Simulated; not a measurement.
# Simulated STM of Pb(221), part 3 of 3

What would an STM show on Pb(221) at several biases?

Plane-wave DFT, PBE-D3(BJ), built-in PAW (the session's first sound run).

So far, work function, upper face (eV): step 2 (relaxing the slab) 3.74.

## Step 3: Band densities for the images (continued)

Level of this step: plane-wave DFT, PBE-D3(BJ), built-in PAW; Tersoff-Hamann images.

Band density in the cb plane at fractional x = 0.500, with atoms of Pb within 0.2 Å of it.

Values in units of 1e-2 Å⁻³, 13 rows by 16 columns, each cell a mean:
```
0.2 1.3 3.3 2.5 1.8 2.0 2.2 2.5 1.9 2.1 1.9 0.5 0.1 0.0 0.0 0.0
0.3 2.4 3.8 2.2 2.8 2.6 2.7 1.9 1.3 1.5 1.1 0.4 0.1 0.0 0.0 0.0
0.3 2.0 2.7 3.4 3.6 2.2 1.7 1.0 1.4 1.6 1.4 0.8 0.2 0.1 0.0 0.0
0.1 0.8 2.1 3.3 2.8 1.6 0.9 0.8 1.4 2.3 3.2 2.3 1.0 0.2 0.0 0.0
0.0 0.2 0.7 1.4 1.6 1.4 1.0 1.6 2.1 3.1 3.3 2.9 2.5 0.4 0.0 0.0
0.0 0.1 0.3 1.0 1.5 1.3 1.5 2.7 2.6 2.8 2.2 3.7 3.2 0.5 0.0 0.0
0.0 0.1 0.4 1.7 2.1 2.1 2.2 2.5 2.1 1.9 2.3 3.3 2.0 0.3 0.0 0.0
0.0 0.1 0.6 2.5 3.1 2.8 2.5 2.2 1.6 1.5 1.9 2.0 0.8 0.2 0.0 0.0
0.0 0.1 0.6 2.3 2.5 3.2 2.3 1.3 1.1 1.3 1.6 1.5 0.5 0.1 0.0 0.0
0.0 0.1 0.6 1.5 2.2 2.2 1.6 1.2 1.1 1.3 1.4 1.1 0.3 0.1 0.0 0.0
0.0 0.2 0.8 1.5 1.4 1.1 1.1 1.6 2.3 2.5 1.8 0.8 0.2 0.0 0.0 0.0
0.1 0.3 1.1 1.7 1.5 1.2 1.2 1.9 3.2 2.8 2.3 0.9 0.1 0.0 0.0 0.0
0.1 0.5 1.5 1.9 1.4 1.6 2.1 2.4 2.7 3.0 2.5 0.8 0.1 0.0 0.0 0.0
```
Columns run along c (16.0 Å, from fractional 0.22 to 0.86 of the cell), rows up along b (10.5 Å). Atoms in or near the plane, at fractional coordinates: Pb at (0.34, 0.83), Pb at (0.40, 0.39), Pb at (0.46, 0.94), Pb at (0.53, 0.51), Pb at (0.59, 0.06), Pb at (0.66, 0.60).

By hand: a state at energy E under a flat barrier decays with κ = 0.512 √(barrier in eV) Å⁻¹. For the window at +0.05 V the mean barrier is 3.77 − (+0.03) = 3.74 eV, so κ = 0.99 Å⁻¹ for states at the zone centre; the fit gives 1.06 Å⁻¹. It is larger, as for states with momentum along the surface, which decay faster.

Over the biases and setpoints the corrugation runs from 1.0 to 2.1 Å.

## Step 4: Another functional: hamiltonian.xc = "lda"

This step: plane-wave DFT, LDA, built-in PAW; Tersoff-Hamann images, but for the change named below.

The geometry is kept and the functional is LDA; other changes against the main runs: but for the change named below files and no dispersion term, which doesn't act on the electrons.

File input.yaml:

```yaml
crystal:
  lattice:
    - [3.50017857, 0.0, 0.0]
    - [0.0, 10.5005357, 0.0]
    - [0.0, 0.0, 25.25]
  atoms:
    - { symbol: Pb, position: [0.5, 0.83333333, 0.3366336634] }
    - { symbol: Pb, position: [0.0, 0.11111111, 0.3693069307] }
    - { symbol: Pb, position: [0.5, 0.38888889, 0.401980198] }
    - { symbol: Pb, position: [0.0, 0.6645689151, 0.4302194514] }
    - { symbol: Pb, position: [0.5, 0.9411104363, 0.4636248092] }
    - { symbol: Pb, position: [0.0, 0.2255052884, 0.4973433269] }
    - { symbol: Pb, position: [0.5, 0.5050304448, 0.531556312] }
    - { symbol: Pb, position: [0.0, 0.7821922546, 0.5669102563] }
    - { symbol: Pb, position: [0.5, 0.0624444471, 0.5909453065] }
    - { symbol: Pb, position: [0.0, 0.3383679324, 0.6285480569] }
    - { symbol: Pb, position: [0.5, 0.6025462281, 0.6571741183] }
kpoints:
  mp_grid: { grid: [18, 6, 1] }
hamiltonian:
  xc: lda
scf:
  occupations: { method: fermi_dirac, width: 0.05 }
  convergence: { dr2_threshold: 1.0e-09 }
  n_extra_bands: 23
efield:
  axis: 3
  dipole_correction: true
  ramp_position: 0.97
  ramp_width: 0.06
output:
  band_densities: [{ e_range: [-0.4, 0] }, { e_range: [0, 0.4] }]
  write_potential: true
  write_density: true
  volumetric_format: npy
```

The run is started by

```bash
$ dft run input.yaml --threads 4 --pin off --max-ram 6144MiB --backend cpu --events-out ev --progress --plain --runs-dir out
```

Numbers of over 12 decimals in the logs are rounded to 6 here.

What it wrote:

```text
[...]
Crystal: 11 atoms, lattice volume = 928.032 Å³
Basis set: ecut = 420 eV, 18097 PW (Γ)
Bands: 100, of which v1, the nominal top of the filled ones, is band 77 counted from 1 (76 counted from 0)
Symmetry: 2 space group operations
[...]
k-points: 40 of 108 (time reversal used)
[...]
SCF iter   1: F=—  HF=-127623.497545 eV  |F-HF|=—  |Δ(HF+E_count)|=         —  Δρ=3.12e-3  dr2=1.26e-1  ethr=1.77e-3  p=-0.002 e·Å  D=-4.65e-4 V/Å  ΔV_dip=0.01 eV  dr2_dipole=5.20e-4  V_vac-E_F(+/−)=4.07/4.06 eV  ⟨swp⟩=6.7  Hψ=16238  notcnv=0  defer=260
[...]
SCF iter   9: F=-127623.477992 eV  HF=-127623.477992 eV  |F-HF|=1.16e-10  |Δ(HF+E_count)|=  5.97e-10  Δρ=7.69e-8  dr2=8.06e-11  ethr=1.00e-12  p=-0.003 e·Å  D=-6.12e-4 V/Å  ΔV_dip=0.02 eV  dr2_dipole=9.47e-14  V_vac-E_F(+/−)=4.08/4.06 eV  ⟨swp⟩=14.5  Hψ=19343  notcnv=0
SCF 1 converged in 9 iterations: F = -127623.477992 eV  dr2 = 8.06e-11
[...]
SCF converged after 9 iterations
Free energy (F): -127623.477992 eV
[...]
Internal energy: -127623.431680 eV  (E = F + TS)
E sigma→0 (E₀):  -127623.454836 eV
Entropy (-TS):   -0.046312 eV (-4.210 meV/atom)
Fermi energy:    1.202113 eV
Dipole field:    D = -0.000612 V/Å  (p = -0.003136 e·Å, saw-weighted, corrected)
Work function:   Φ+ = 4.0753 eV   Φ− = 4.0598 eV
[...]
--- Band table (eV; the first three rows and the last of 40) ---
  k-point 0: bands = [... 73 lower, 1.0160, 1.1166, 1.4331, 2.1334, 2.8890, 3.0815, 3.1756, 3.6339, ... 19 higher]
  k-point 1: bands = [... 73 lower, 0.8955, 1.0848, 1.4486, 2.3331, 2.6447, 2.8310, 3.2040, 3.5765, ... 19 higher]
  k-point 2: bands = [... 73 lower, 0.6470, 0.9833, 1.4032, 2.1210, 2.4245, 2.6894, 2.9908, 3.5562, ... 19 higher]
  k-point 39: bands = [... 73 lower, -0.8988, -0.8000, -0.7386, -0.2650, 0.6096, 0.8467, 1.8755, 2.1456, ... 19 higher]
--- Band densities, each state counted as filled ---
  window                                       electrons  max residual (eV)  cut levels
  e_range: [-0.4, 0]                            2.796296             4.6e-6           0
  e_range: [0, 0.4]                             2.574074             3.9e-5           0
```

Run time: 92 s. Hardware: 4 threads of Intel Xeon Platinum 8488C (Sapphire Rapids), shared host; peak memory 4.7 GiB.

This step gave:

- energy at zero smearing: -127623.4548 eV
- work function, upper face: 4.075 eV
- dipole along the normal: -0.003136 e·Å
- decay constant at -0.4 V: 1.121 Å⁻¹
- decay constant at +0.4 V: 1.075 Å⁻¹

Tip height over the top atom over a1 and a2. Constant current at the density 2.431e-04 e/Å^3, sample bias -0.4 V.

Ten even steps from '0' (1.58 Å) to '9' (3.02 Å):
```
000000000000000000000000
000000000000000000000000
000000000000000000000000
111111122222222222111111
333344444444444444444333
566666666666666666666666
777777888888888888877777
888889999999999999998888
999999999999999999999999
999999999999999999999999
888888999999999999988888
777778888888888888887777
666666677777777777666666
666666666666666666666666
666555555555555555555566
666655555555555555555666
555555555555555555555555
555555555444444455555555
444444444444444444444444
333333333333333333333333
222222222222222222222222
222222222222222222222222
111111111111111111111111
000000011111111111000000
```
Columns: a1 from 0 to 0.958; rows upwards: a2 from 0 to 0.958.

The work function comes to 4.08 eV, +0.31 eV from the first level.

## Step 5: Another functional: hamiltonian.xc = "rpbe"

This step: plane-wave DFT, RPBE, built-in PAW; Tersoff-Hamann images, but for the change named below.

The geometry is kept and the functional is RPBE; other changes against the main runs: but for the change named below files and no dispersion term, which doesn't act on the electrons.

input.yaml: that of step 4 with these lines changed.

```diff
@@ -20,3 +20,3 @@
 hamiltonian:
-  xc: lda
+  xc: rpbe
 scf:
```

What it wrote:

```text
[...]
Crystal: 11 atoms, lattice volume = 928.032 Å³
Basis set: ecut = 420 eV, 18097 PW (Γ)
Bands: 100, of which v1, the nominal top of the filled ones, is band 77 counted from 1 (76 counted from 0)
Symmetry: 2 space group operations
[...]
k-points: 40 of 108 (time reversal used)
[...]
SCF iter   1: F=—  HF=-131137.122163 eV  |F-HF|=—  |Δ(HF+E_count)|=         —  Δρ=1.59e-3  dr2=6.17e-2  ethr=1.77e-3  p=-0.002 e·Å  D=-4.65e-4 V/Å  ΔV_dip=0.01 eV  dr2_dipole=4.83e-4  V_vac-E_F(+/−)=3.57/3.56 eV  ⟨swp⟩=6.7  Hψ=16322  notcnv=0  defer=255
[...]
SCF iter   9: F=-131137.119586 eV  HF=-131137.119586 eV  |F-HF|=2.04e-10  |Δ(HF+E_count)|=   2.39e-9  Δρ=1.44e-7  dr2=2.84e-10  ethr=1.00e-12  p=-0.003 e·Å  D=-5.78e-4 V/Å  ΔV_dip=0.01 eV  dr2_dipole=7.88e-13  V_vac-E_F(+/−)=3.63/3.61 eV  ⟨swp⟩=14.6  Hψ=19365  notcnv=0
SCF 1 converged in 9 iterations: F = -131137.119586 eV  dr2 = 2.84e-10
[...]
SCF converged after 9 iterations
Free energy (F): -131137.119586 eV
[...]
Internal energy: -131137.074651 eV  (E = F + TS)
E sigma→0 (E₀):  -131137.097119 eV
Entropy (-TS):   -0.044935 eV (-4.085 meV/atom)
Fermi energy:    1.675538 eV
Dipole field:    D = -0.000577 V/Å  (p = -0.002961 e·Å, saw-weighted, corrected)
Work function:   Φ+ = 3.6270 eV   Φ− = 3.6124 eV
[...]
--- Band table (eV; the first three rows and the last of 40) ---
  k-point 0: bands = [... 73 lower, 1.4964, 1.5995, 1.8872, 2.6059, 3.3812, 3.5657, 3.6555, 4.1410, ... 19 higher]
  k-point 1: bands = [... 73 lower, 1.3812, 1.5446, 1.9340, 2.8040, 3.1338, 3.3079, 3.6774, 4.0246, ... 19 higher]
  k-point 2: bands = [... 73 lower, 1.1259, 1.4644, 1.8833, 2.6048, 2.8938, 3.1639, 3.4540, 3.9870, ... 19 higher]
  k-point 39: bands = [... 73 lower, -0.4378, -0.3301, -0.2676, 0.1988, 1.0626, 1.3025, 2.3293, 2.6214, ... 19 higher]
--- Band densities, each state counted as filled ---
  window                                       electrons  max residual (eV)  cut levels
  e_range: [-0.4, 0]                            2.722222             2.8e-6           0
  e_range: [0, 0.4]                             2.648148             6.9e-5           0
```

The job ended after 94 s (4 threads; peak memory 4.7 GiB).

This step gave:

```yaml
energy_at_zero_smearing: -131137.0971 eV
work_function_upper_face: 3.627 eV
dipole_along_the_normal: -0.002961 e·Å
decay_constant_at_minus_0p4_v: 1.037 Å⁻¹
decay_constant_at_plus_0p4_v: 0.9908 Å⁻¹
```

Tip height over the top atom over a1 and a2. Constant current at the density 2.535e-04 e/Å^3, sample bias -0.4 V.

Ten even steps from '_' (1.58 Å) to '@' (3.05 Å):
```
________________________________________________
________________________________________________
________________________________________________
..........::::::::::::::::::::::::::::::........
------==============++++++++++==============----
******************##############****************
##########%%%%%%%%%%%%%%%%%%%%%%%%%%%%%%########
%%%%%%%%%%@@@@@@@@@@@@@@@@@@@@@@@@@@@@@@%%%%%%%%
@@@@@@@@@@@@@@@@@@@@@@@@@@@@@@@@@@@@@@@@@@@@@@@@
%%%%@@@@@@@@@@@@@@@@@@@@@@@@@@@@@@@@@@@@@@@@@@%%
%%%%%%%%%%%%%%%%@@@@@@@@@@@@@@@@@@%%%%%%%%%%%%%%
################%%%%%%%%%%%%%%%%%%##############
************************************************
++++++++++++++++++++++++++++++++++++++++++++++++
++++++++++++++++++++++++++++++++++++++++++++++++
****++++++++++++++++++++++++++++++++++++++++++**
****++++++++++++++++++++++++++++++++++++++++++**
++++++++++++++++++==============++++++++++++++++
++==============================================
======--------------------------------------====
----------::::::::::::::::::::::::::::::--------
::::::::::::::::::::::::::::::::::::::::::::::::
................................................
________..................................______
```
Columns: a1 from 0 to 0.958; rows upwards: a2 from 0 to 0.958.

The work function comes to 3.63 eV, -0.14 eV from the first level.

## Step 6: A changed input

This step: plane-wave DFT, PBE-D3(BJ), built-in PAW; Tersoff-Hamann images.

A run with a changed input: it repeats the earlier run that gave the images with kpoints.mp_grid.grid from [18, 6, 1] to [4, 2, 1]; its output block differs too.

input.yaml: that of step 5 with these lines changed.

```diff
@@ -18,5 +18,6 @@
 kpoints:
-  mp_grid: { grid: [18, 6, 1] }
+  mp_grid: { grid: [4, 2, 1] }
 hamiltonian:
-  xc: rpbe
+  xc: pbe
+  dispersion: d3bj
 scf:
```

What it wrote:

```text
[...]
Crystal: 11 atoms, lattice volume = 928.032 Å³
Basis set: ecut = 420 eV, 18097 PW (Γ)
Bands: 100, of which v1, the nominal top of the filled ones, is band 77 counted from 1 (76 counted from 0)
Symmetry: 2 space group operations
[...]
k-points: 6 of 8
[...]
SCF iter   1: F=—  HF=-130972.215872 eV  |F-HF|=—  |Δ(HF+E_count)|=         —  Δρ=1.33e-3  dr2=6.40e-2  ethr=1.77e-3  p=-0.002 e·Å  D=-4.65e-4 V/Å  ΔV_dip=0.01 eV  dr2_dipole=2.23e-3  V_vac-E_F(+/−)=3.66/3.65 eV  ⟨swp⟩=6.5  Hψ=2444  notcnv=0  defer=40
[...]
SCF iter   9: F=-130972.211228 eV  HF=-130972.211228 eV  |F-HF|=2.33e-10  |Δ(HF+E_count)|=   2.71e-9  Δρ=2.39e-7  dr2=8.11e-10  ethr=1.00e-12  p=-0.005 e·Å  D=-9.69e-4 V/Å  ΔV_dip=0.02 eV  dr2_dipole=3.49e-12  V_vac-E_F(+/−)=3.72/3.69 eV  ⟨swp⟩=13.5  Hψ=3227  notcnv=0
SCF 1 converged in 9 iterations: F = -130972.211228 eV  dr2 = 8.11e-10
[...]
SCF converged after 9 iterations
Free energy (F): -130972.211228 eV
[...]
Internal energy: -130972.175743 eV  (E = F + TS)
E sigma→0 (E₀):  -130972.193485 eV
Entropy (-TS):   -0.035484 eV (-3.226 meV/atom)
Fermi energy:    1.585789 eV
Dipole field:    D = -0.000970 V/Å  (p = -0.004976 e·Å, saw-weighted, corrected)
Work function:   Φ+ = 3.7173 eV   Φ− = 3.6928 eV
[...]
--- Band table (eV; the first three rows and the last of 6) ---
  k-point 0: bands = [... 73 lower, 1.3565, 1.4676, 1.7508, 2.4864, 3.2493, 3.4352, 3.5341, 4.0024, ... 19 higher]
  k-point 1: bands = [... 73 lower, 0.8833, 1.0818, 1.9588, 2.0088, 2.5351, 2.9678, 3.5511, 3.9899, ... 19 higher]
  k-point 2: bands = [... 73 lower, 0.4100, 0.7678, 0.8677, 1.1544, 1.2698, 1.8242, 2.0678, 2.2688, ... 19 higher]
  k-point 5: bands = [... 73 lower, -0.5610, -0.4810, -0.3799, 0.0687, 0.9408, 1.1852, 2.2070, 2.5110, ... 19 higher]
--- Band densities, each state counted as filled ---
  window                                       electrons  max residual (eV)  cut levels
  e_range: [-0.4, 0]                            2.000000             2.2e-6           0
  e_range: [0, 0.4]                             1.500000             1.4e-5           0
```

Wall time 11 s (4 threads); peak memory 1.9 GiB; 40 s of CPU time.

```
                      quantity   this run  earlier run  difference
work function, upper face (eV)      3.717        3.768      -0.051
 dipole along the normal (e·Å)  -0.004976    -0.002938     -0.0020
decay constant at -0.4 V (Å⁻¹)      1.079        1.068       0.010
decay constant at +0.4 V (Å⁻¹)      1.013        1.023      -0.011
```

What moves beyond 0.01 in its unit (for the dipole 0.5 % and 5e-5 e·Å): dipole along the normal (-0.00204 e·Å), work function, upper face (-0.0512 eV), decay constant at +0.4 V (-0.0109 Å⁻¹) and decay constant at -0.4 V (+0.0104 Å⁻¹).

The change shows in the results, which are not taken further.

## Step 7: The same run with other settings

Another changed input: it repeats the earlier run that gave the images with efield.ramp_width from 0.06 to 0.15, efield.dipole_correction from true to false and efield.amplitude to 0.1; its output block differs too.

input.yaml: that of step 6 with these lines changed.

```diff
@@ -18,3 +18,3 @@
 kpoints:
-  mp_grid: { grid: [4, 2, 1] }
+  mp_grid: { grid: [18, 6, 1] }
 hamiltonian:
@@ -28,5 +28,6 @@
   axis: 3
-  dipole_correction: true
+  dipole_correction: false
   ramp_position: 0.97
-  ramp_width: 0.06
+  ramp_width: 0.15
+  amplitude: 0.1
 output:
```

What it wrote:

```text
[...]
Crystal: 11 atoms, lattice volume = 928.032 Å³
Basis set: ecut = 420 eV, 18097 PW (Γ)
Bands: 100, of which v1, the nominal top of the filled ones, is band 77 counted from 1 (76 counted from 0)
Symmetry: 2 space group operations
[...]
k-points: 40 of 108 (time reversal used)
[...]
SCF iter   1: F=—  HF=-130972.552931 eV  |F-HF|=—  |Δ(HF+E_count)|=         —  Δρ=3.54e-3  dr2=6.10e0  ethr=1.77e-3  p=-0.008 e·Å  V_vac-E_F(+/−)=4.82/2.74 eV  ⟨swp⟩=7.1  Hψ=16451  notcnv=0  defer=261
[...]
SCF iter   9: F=-130972.281242 eV  HF=-130972.281242 eV  |F-HF|=4.95e-10  |Δ(HF+E_count)|=   5.89e-9  Δρ=2.65e-7  dr2=9.09e-10  ethr=1.00e-12  p=0.352 e·Å  V_vac-E_F(+/−)=4.79/3.03 eV  ⟨swp⟩=14.4  Hψ=24020  notcnv=0
WARN: efield: at this solve's end the planar-averaged density reaches 1.44e-5 e/Å³ inside the ramp window [0.9304, 0.1596] (bound 1e-5 e/Å³); the window's nearer edge stands 4.47 Å from this solve's nearest atom along the axis. Its free energy, forces, stress, dipole, levels and responses can be off, and this figure does not tell by how much. A short vacuum, a low `basis.ecutwfc` or `basis.ecutrho_ratio` and negative occupations (`scf.occupations.method`) can put density there. See the manual's quickstart, § The vacuum guard
SCF 1 converged in 9 iterations: F = -130972.281242 eV  dr2 = 9.09e-10
[...]
SCF converged after 9 iterations
Free energy (F): -130972.281242 eV
[...]
Internal energy: -130972.236187 eV  (E = F + TS)
E sigma→0 (E₀):  -130972.258715 eV
Entropy (-TS):   -0.045054 eV (-4.096 meV/atom)
Fermi energy:    1.410971 eV
Dipole field:    D = 0.068705 V/Å  (p = 0.352364 e·Å, saw-weighted)
Work function:   not extracted (applied field tilts the vacuum); planar V_es + V_field profile in the machine report
[...]
Vacuum region:   at the solve's end the planar-averaged density reaches 1.44e-5 e/Å³ inside the ramp window [0.9304, 0.1596] (bound 1e-5 e/Å³)
[...]
--- Band table (eV; the first three rows and the last of 40) ---
  k-point 0: bands = [... 73 lower, 1.2249, 1.3318, 1.6257, 2.3428, 3.1125, 3.2785, 3.4133, 3.8686, ... 19 higher]
  k-point 1: bands = [... 73 lower, 1.1079, 1.2835, 1.6664, 2.5373, 2.8633, 3.0488, 3.4157, 3.7735, ... 19 higher]
  k-point 2: bands = [... 73 lower, 0.8629, 1.1924, 1.6157, 2.3376, 2.6317, 2.8963, 3.1950, 3.7468, ... 19 higher]
  k-point 39: bands = [... 73 lower, -0.6961, -0.5925, -0.5294, -0.0635, 0.8058, 1.0420, 2.0662, 2.3561, ... 19 higher]
--- Band densities, each state counted as filled ---
  window                                       electrons  max residual (eV)  cut levels
  e_range: [-0.4, 0]                            2.722222             3.8e-6           0
  e_range: [0, 0.4]                             2.648148             2.9e-5           0
```

Run time: 95 s. Hardware: 4 threads; peak memory 4.7 GiB.

```
                                      quantity  this run  earlier run  difference
                 dipole along the normal (e·Å)    0.3524    -0.002938        0.36
                decay constant at -0.4 V (Å⁻¹)     1.143        1.068       0.075
corrugation at -0.4 V, setpoint from 2.5 Å (Å)     1.435        1.454      -0.019
                decay constant at +0.4 V (Å⁻¹)     1.103        1.023       0.079
```

The applied field differs between the two, so the dipoles differ in any case.

With the dipole correction off, the periodic images add a field of their own to the typed one.

Besides the dipole, what moves beyond 0.01 in its unit (for the dipole 0.5 % and 5e-5 e·Å, for corrugations under 0.1 Å a tenth of their size): decay constant at +0.4 V (+0.0794 Å⁻¹), decay constant at -0.4 V (+0.075 Å⁻¹) and corrugation at -0.4 V, setpoint from 2.5 Å (-0.0187 Å).

With the ramp this near the atoms the program warns of density in it; these numbers are not the system's.

## Step 8: Summary of results

| Quantity | Value |
| --- | --- |
| work function | 3.77 eV |
| filled states, sample bias -0.05 V, setpoint the mean density at 4 Å | corrugation 2.1 Å, highest 1.1 Å off the nearest upper atom (Pb) |
| filled states, sample bias -0.4 V, setpoint the mean density at 2.5 Å | corrugation 1.5 Å, highest over Pb |
| filled states, sample bias -0.4 V, setpoint the mean density at 4 Å | corrugation 1.0 Å, highest over Pb |
| filled states, sample bias -1.2 V, setpoint the mean density at 4 Å | corrugation 1.4 Å, highest over Pb |
| empty states, sample bias +0.05 V, setpoint the mean density at 4 Å | corrugation 1.8 Å, highest over Pb |
| empty states, sample bias +0.4 V, setpoint the mean density at 4 Å | corrugation 1.4 Å, highest over Pb |
| empty states, sample bias +1.2 V, setpoint the mean density at 4 Å | corrugation 1.5 Å, highest over Pb |

**Reading.** The bright spots lie over a site between the upper atoms or, by bias and height, over Pb in the filled states and over Pb in the empty states, with corrugations from 1.0 to 2.1 Å. Between 3 and 5 Å the density falls as exp(−2κz) with κ from 0.96 to 1.11 Å⁻¹, so the current drops by a factor of 6.8 to 9.2 per ångström. On this stepped face the corrugation is mostly the profile of the step. Windows of 0.1 eV or less hold few states of the mesh, so their images are sensitive to sampling. The Tersoff-Hamann model takes an s-wave tip and leaves out forces between tip and sample. Images nearer than 3 Å are at the edge of what it can describe. The in-plane cell was held at the value typed in, not relaxed. Spin-orbit coupling is left out, which matters for the bands of elements this heavy.

[Logs are printed without paths, hosts, clocks, repeated set-up lines and the standing remarks that a program may print on its own settings, such as how far it seeks lower states.]

[Hosts, paths, dates, database ids (printed as entryN), source tags and the programs' standing remarks are cut or masked in the printed files.]
